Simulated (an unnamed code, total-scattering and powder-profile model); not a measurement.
## VRuC₂: what the settings do to G(r)

Space group P4/mmm (no. 123), a = 2.9870 Å, c = 4.2709 Å.

| site | atom | x | y | z |
| --- | --- | --- | --- | --- |
| 1a | Ru | 0 | 0 | 0 |
| 1d | V | 1/2 | 1/2 | 1/2 |
| 1c | C | 1/2 | 1/2 | 0 |
| 1b | C | 0 | 0 | 1/2 |

A made-up structure: cell and coordinates come from a PBE relaxation of a made-up starting structure.

Simulated PDF in the usual small-box form: Gaussian pair peaks weighted by bi bj/⟨b⟩² (atomic numbers for X-rays), the baseline −4πρ₀r, resolution damping and a Fourier cut at Qmax. Base settings: X-ray weights (bi = Z), Uiso Ru 0.0089, V 0.0128, C 0.015 Å², Qmax 27 Å⁻¹, Qdamp 0.04 Å⁻¹, Qbroad 0.01 Å⁻¹, δ₂ 2 Å², r up to 10.0 Å.

Maxima of clear prominence from the shortest distance on (24 at most), r in Å (G in Å⁻²): 2.12 (2.1), 3.00 (13.9), 3.66 (-1.8), 4.24 (1.3), 4.74 (0.7), 5.19 (11.9), 6.01 (2.0), 6.69 (6.2), 7.92 (13.8), 8.98 (6.3), 9.50 (2.3).

Change: Qmax to 35.

Maxima: 2.12 (2.1), 3.00 (13.9), 3.66 (-1.8), 4.24 (1.3), 4.74 (0.7), 5.19 (11.9), 6.01 (2.0), 6.69 (6.2), 7.92 (13.8), 8.98 (6.3), 9.50 (2.3). Against the base, the maximum nearest 2.12 Å goes from 2.1 to 2.1 Å⁻² (shells may merge or split there), the r.m.s. of G beyond 7.0 Å goes from 4.89 to 4.89 and the largest change of G is +0.0 Å⁻², at 3.0 Å. Qmax sets the resolution: a lower cut widens all peaks alike and adds ripples of period 2π/Qmax.

Change: Qmax removed.

Maxima: 2.12 (2.1), 3.00 (13.9), 3.66 (-1.8), 4.24 (1.3), 4.74 (0.7), 5.19 (11.9), 6.01 (2.0), 6.69 (6.2), 7.92 (13.8), 8.98 (6.3), 9.50 (2.3). Against the base, the maximum nearest 2.12 Å goes from 2.1 to 2.1 Å⁻² (shells may merge or split there), the r.m.s. of G beyond 7.0 Å goes from 4.89 to 4.89 and the largest change of G is +0.0 Å⁻², at 3.0 Å. Qmax sets the resolution: a lower cut widens all peaks alike and adds ripples of period 2π/Qmax.

Change: Qdamp to 0.08.

Maxima: 2.12 (2.1), 3.00 (13.6), 3.66 (-1.7), 4.24 (1.3), 4.74 (0.7), 5.19 (11.2), 6.01 (1.8), 6.69 (5.6), 7.92 (11.8), 8.98 (5.2), 9.50 (1.8). Against the base, the maximum nearest 2.12 Å goes from 2.1 to 2.1 Å⁻² (shells may merge or split there), the r.m.s. of G beyond 7.0 Å goes from 4.89 to 4.17 and the largest change of G is -1.9 Å⁻², at 7.9 Å. Qdamp scales G by exp(−(Qdamp r)²/2), so it lowers the near peaks least.

Change: δ₂ to 0.

Maxima: 2.11 (0.9), 2.99 (11.8), 3.66 (-2.0), 4.24 (1.0), 5.19 (11.2), 6.01 (1.8), 6.69 (6.0), 7.92 (13.4), 8.98 (6.2), 9.50 (2.2). Against the base, the maximum nearest 2.12 Å goes from 2.1 to 0.9 Å⁻² (shells may merge or split there), the r.m.s. of G beyond 7.0 Å goes from 4.89 to 4.82 and the largest change of G is -2.1 Å⁻², at 3.0 Å. δ₂ narrows mostly the nearest peaks, as correlated motion does.

**Question.** One more setting was changed from the base, and the maxima became 2.12 (5.9), 2.99 (7.1), 3.67 (0.6), 4.24 (-0.3), 4.74 (6.0), 5.19 (4.8), 6.38 (4.1), 7.89 (5.8), 8.80 (4.9), 9.67 (3.7). Which, and how?

Against the base, the maximum nearest 2.12 Å goes from 2.1 to 5.9 Å⁻² (shells may merge or split there), the r.m.s. of G beyond 7.0 Å goes from 4.89 to 3.57 and the largest change of G is -8.3 Å⁻², at 8.0 Å. The change: the radiation to neutrons. Distances stay, weights change with bi bj. V scatters neutrons with a negative length, so pairs with the other elements lower G in the neutron run, where the deepest near point is -3.6 Å⁻² at 3.96 Å.

Measured cost of a run of the study that this comes from (unnamed code, cell relaxation, PBE, spin-polarised, VRuC2, 4 atoms, k-mesh 9×9×7, cutoff 420 eV): 13 s on 4 threads of Arm Neoverse V2, shared host.

[A formula made up here can match a known compound.]
